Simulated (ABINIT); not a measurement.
# RbH3Pb (Pm-3m): from the cell to the phonon bands, part 4 of 4

How does RbH3Pb (Pm-3m) vibrate, and is this structure a minimum?

ABINIT 10.8.3; DFT PBE, scalar-relativistic, plane waves, PseudoDojo norm-conserving pseudopotentials.

So far, lowest frequency on the path (cm⁻¹): step 10 (interpolated phonon bands) -1071. Also highest frequency (cm⁻¹): step 10 1059. The relaxed cell has a = 4.685 Å (conventional setting).

The structure was built from a prototype and need not be the compound's stable phase.

## Step 12: Modes with the sum rule

anaddb reads the merged derivatives, imposes the acoustic sum rule and charge neutrality, and adds the LO-TO term along chosen directions.

File anaddb.abi:

```
ddb_filepath "gamma_DDB"
output_file "anaddb.abo"
outdata_prefix "anaddb"
asr 1
chneut 1
enunit 2
eivec 1
nph1l 1
qph1l 0.0 0.0 0.0 1.0
dieflag 2
nph2l 3
qph2l 
    1.0 0.0 0.0 0.0
    0.0 0.0 1.0 0.0
    1.0 1.0 1.0 0.0
```

File mrgddb.in:

```
gamma_DDB
merged
2
dfpt_gammao_DS2_DDB
gso_DDB
```

Started as:

```console
$ mrgddb < mrgddb.in > mrgddb.log
$ OMP_NUM_THREADS=1 anaddb anaddb.abi > anaddb.log
```

anaddb.abo, the main output file:

```text
[banners, grids, parts of the stress and lines that vanish by symmetry left out]
-outvars_anaddb: echo values of input variables ----------------------

 Flags :
[...]
Dielectric Tensor and Effective Charges
[...]
Effective charge tensors after
[...]
Phonon wavevector (reduced coordinates) :  0.00000  0.00000  0.00000
 Phonon energies in Hartree :
[...]
Phonon energies in meV     :
- -1.328090E+02 -1.328090E+02 -1.328090E+02  0.000000E+00  0.000000E+00
-  0.000000E+00  5.898301E+00  5.898301E+00  5.898301E+00  1.964317E+01
-  1.964317E+01  1.964317E+01  3.587024E+01  3.587024E+01  3.587024E+01
 Phonon frequencies in cm-1    :
- -1.071176E+03 -1.071176E+03 -1.071176E+03  0.000000E+00  0.000000E+00
-  0.000000E+00  4.757301E+01  4.757301E+01  4.757301E+01  1.584328E+02
-  1.584328E+02  1.584328E+02  2.893130E+02  2.893130E+02  2.893130E+02
 Phonon frequencies in Thz     :
- -3.211306E+01 -3.211306E+01 -3.211306E+01  0.000000E+00  0.000000E+00
-  0.000000E+00  1.426203E+00  1.426203E+00  1.426203E+00  4.749697E+00
-  4.749697E+00  4.749697E+00  8.673387E+00  8.673387E+00  8.673387E+00
 Phonon energies in Kelvin  :
- -1.541184E+03 -1.541184E+03 -1.541184E+03  0.000000E+00  0.000000E+00
-  0.000000E+00  6.844694E+01  6.844694E+01  6.844694E+01  2.279495E+02
-  2.279495E+02  2.279495E+02  4.162569E+02  4.162569E+02  4.162569E+02
[...]
-  1  1.24049307E-05  0.00000000E+00  0.00000000E+00
-     0.00000000E+00  0.00000000E+00  0.00000000E+00
-  2  7.75637864E-05  0.00000000E+00  0.00000000E+00
-     0.00000000E+00  0.00000000E+00  0.00000000E+00
-  3  2.96309447E-03  5.97023879E-07  0.00000000E+00
-     0.00000000E+00  0.00000000E+00  0.00000000E+00
-  4  2.96309447E-03 -4.61861141E-06  0.00000000E+00
-     0.00000000E+00  0.00000000E+00  0.00000000E+00
-  5 -2.29226710E-02  5.97023879E-07  0.00000000E+00
-     0.00000000E+00  0.00000000E+00  0.00000000E+00
[...]
-  1  0.00000000E+00 -1.24049307E-05  0.00000000E+00
-     0.00000000E+00  0.00000000E+00  0.00000000E+00
-  2  0.00000000E+00 -7.75637864E-05  0.00000000E+00
-     0.00000000E+00  0.00000000E+00  0.00000000E+00
-  3  5.97023879E-07 -2.96309447E-03  0.00000000E+00
-     0.00000000E+00  0.00000000E+00  0.00000000E+00
-  4  5.97023879E-07  2.29226710E-02  0.00000000E+00
-     0.00000000E+00  0.00000000E+00  0.00000000E+00
-  5 -4.61861141E-06 -2.96309447E-03  0.00000000E+00
-     0.00000000E+00  0.00000000E+00  0.00000000E+00
[...]
-  1  0.00000000E+00  0.00000000E+00  1.24049310E-05
-     0.00000000E+00  0.00000000E+00  0.00000000E+00
-  2  0.00000000E+00  0.00000000E+00  7.75637880E-05
-     0.00000000E+00  0.00000000E+00  0.00000000E+00
-  3  0.00000000E+00  0.00000000E+00 -2.29226714E-02
-     0.00000000E+00  0.00000000E+00  0.00000000E+00
-  4  0.00000000E+00  0.00000000E+00  2.96309453E-03
-     0.00000000E+00  0.00000000E+00  0.00000000E+00
[...]
Phonon at Gamma, with non-analyticity in the
[...]
Phonon energies in Hartree :
[...]
Phonon energies in meV     :
- -1.328090E+02 -1.328090E+02 -4.169988E+00  0.000000E+00  0.000000E+00
-  0.000000E+00  5.898301E+00  5.898301E+00  1.673336E+01  1.964317E+01
[...]
Phonon frequencies in cm-1    :
[...]
Phonon frequencies in Thz     :
[...]
Phonon energies in Kelvin  :
[...]
-  0.000000E+00  6.844694E+01  6.844694E+01  1.941825E+02  2.279495E+02
-  2.279495E+02  2.279495E+02  4.162569E+02  4.162569E+02  7.766046E+02
[...]
-  5  0.00000000E+00  0.00000000E+00 -1.36208948E-03
-     0.00000000E+00  0.00000000E+00  0.00000000E+00
[...]
-  1  0.00000000E+00  1.36206418E-03  0.00000000E+00
-     0.00000000E+00  0.00000000E+00  0.00000000E+00
-  2  0.00000000E+00  1.36207670E-03  0.00000000E+00
-     0.00000000E+00  0.00000000E+00  0.00000000E+00
-  3  0.00000000E+00  1.36208948E-03  0.00000000E+00
-     0.00000000E+00  0.00000000E+00  0.00000000E+00
-  4  0.00000000E+00  1.36207970E-03  0.00000000E+00
-     0.00000000E+00  0.00000000E+00  0.00000000E+00
-  5  0.00000000E+00  1.36208948E-03  0.00000000E+00
-     0.00000000E+00  0.00000000E+00  0.00000000E+00
[...]
Phonon at Gamma, with non-analyticity in the
[...]
Phonon energies in Hartree :
[...]
Phonon energies in meV     :
- -1.328090E+02 -1.328090E+02 -4.169988E+00  0.000000E+00  0.000000E+00
-  0.000000E+00  5.898301E+00  5.898301E+00  1.673336E+01  1.964317E+01
-  1.964317E+01  1.964317E+01  3.587024E+01  3.587024E+01  6.692260E+01
 Phonon frequencies in cm-1    :
- -1.071176E+03 -1.071176E+03 -3.363322E+01  0.000000E+00  0.000000E+00
[...]
Phonon frequencies in Thz     :
[...]
Phonon energies in Kelvin  :
[...]
Phonon at Gamma, with non-analyticity in the
[...]
Phonon energies in Hartree :
[...]
Phonon energies in meV     :
[...]
Phonon frequencies in cm-1    :
[...]
Phonon frequencies in Thz     :
[...]
Phonon energies in Kelvin  :
[...]
-  0.000000E+00  6.844694E+01  6.844694E+01  1.941825E+02  2.279495E+02
-  2.279495E+02  2.279495E+02  4.162569E+02  4.162569E+02  7.766046E+02
[...]
-  4  1.30066987E-02 -2.02920947E-03 -4.87613491E-03
-     0.00000000E+00  0.00000000E+00  0.00000000E+00
-  5  3.24618524E-03 -8.13056380E-03 -4.87613491E-03
-     0.00000000E+00  0.00000000E+00  0.00000000E+00
[...]
;  5 -9.92496158E-03  6.39010530E-03  6.39010530E-03
;     0.00000000E+00  0.00000000E+00  0.00000000E+00
-
```

The job ended after 0.5 s (1 thread of Arm Neoverse V1, shared host).

Read from the output:

- highest mode moved by the LO-TO term: 539.8 cm⁻¹

No LO-TO term; unit eigenvectors of the mass-weighted matrix, from anaddb's displacements. Modes at Γ, with each element's share of the kinetic energy (negative means imaginary):

```tsv
mode	frequency (cm⁻¹)	symmetry	Rb %	Pb %	H %
1	-1071.2	T1u	0	0	100
2	-1071.2	T1u	0	0	100
3	-1071.2	T1u	0	0	100
4	0.0	acoustic	29	70	1
5	0.0	acoustic	29	70	1
6	0.0	acoustic	29	70	1
7	47.6	T1u	71	28	1
8	47.6	T1u	71	28	1
9	47.6	T1u	71	28	1
10	158.4	T2u	0	0	100
11	158.4	T2u	0	0	100
12	158.4	T2u	0	0	100
13	289.3	T1u	0	2	98
14	289.3	T1u	0	2	98
15	289.3	T1u	0	2	98
```

Displacements in mode 1 (-1071.2 cm⁻¹), the largest set to 1:
```
Rb1  0.00  0.00  0.00
Pb2  0.00  0.00  0.00
H3   0.13  0.00  0.00
H4   0.13  0.00  0.00
H5  -1.00  0.00  0.00
```

Displacements in mode 12 (158.4 cm⁻¹), the largest set to 1:
```
Rb1  0.00  0.00  0.00
Pb2  0.00  0.00  0.00
H3   1.00  0.00  0.00
H4  -1.00  0.00  0.00
H5   0.00  0.00  0.00
```

With imaginary modes the relaxed-ion tensors have no meaning and are not tabulated.

## Step 13: Outcome

```json
{"space group after relaxation": "Pm-3m", "volume per atom": "20.6 Å³", "highest optical zone-centre mode (no LO-TO term)": "289.3 cm⁻¹", "lowest optical zone-centre mode": "-1071 cm⁻¹", "highest mode moved by the LO-TO term (probably not converged in the k mesh)": "539.8 cm⁻¹", "mean high-frequency dielectric constant (probably not converged in the k mesh)": "124.3", "largest Born charge in size (third of the trace) (probably not converged in the k mesh)": "7.09 e", "q mesh": "2×2×2", "lowest mode on the q mesh (acoustic ones at the zone centre apart)": "-1071 cm⁻¹", "imaginary modes on the q mesh": "yes"}
```

In words: RbH3Pb (Pm-3m) is unstable: a mode solved on the 2×2×2 mesh is imaginary, 1071i cm⁻¹; its spectrum reaches 1059 cm⁻¹. At the PBE level the optical modes of RbH3Pb (Pm-3m) at the zone centre (no LO-TO term) run from 1071i to 289 cm⁻¹, so the structure is a saddle point, with 3 modes beyond 10i cm⁻¹ there. Along the directions run, the highest mode that the macroscopic field moves lies at 540 cm⁻¹. The Born charges miss their sum rule by 4.8 e, a sign that the k mesh or the cutoff is short for the field response. ε∞, the Born charges and what follows from them are probably not converged in the k mesh. The most unstable solved mode lies at the zone centre, but modes at other wavevectors are imaginary too, so the distortion may enlarge the cell. These are harmonic frequencies at zero temperature: anharmonic shifts and linewidths and thermal expansion are left out. Spin-orbit coupling is left out, which can matter for the heavy elements here. The structure is a hypothetical one, built on a prototype.

[Host names and launcher messages were left out of these logs when they were recorded.]

[Logs are printed without paths, hosts, clocks, repeated set-up lines and the standing remarks that a program may print on its own settings, such as how far it seeks lower states.]

[Hosts, paths, dates, database ids (printed as entryN), source tags and the programs' standing remarks are cut or masked in the printed files.]
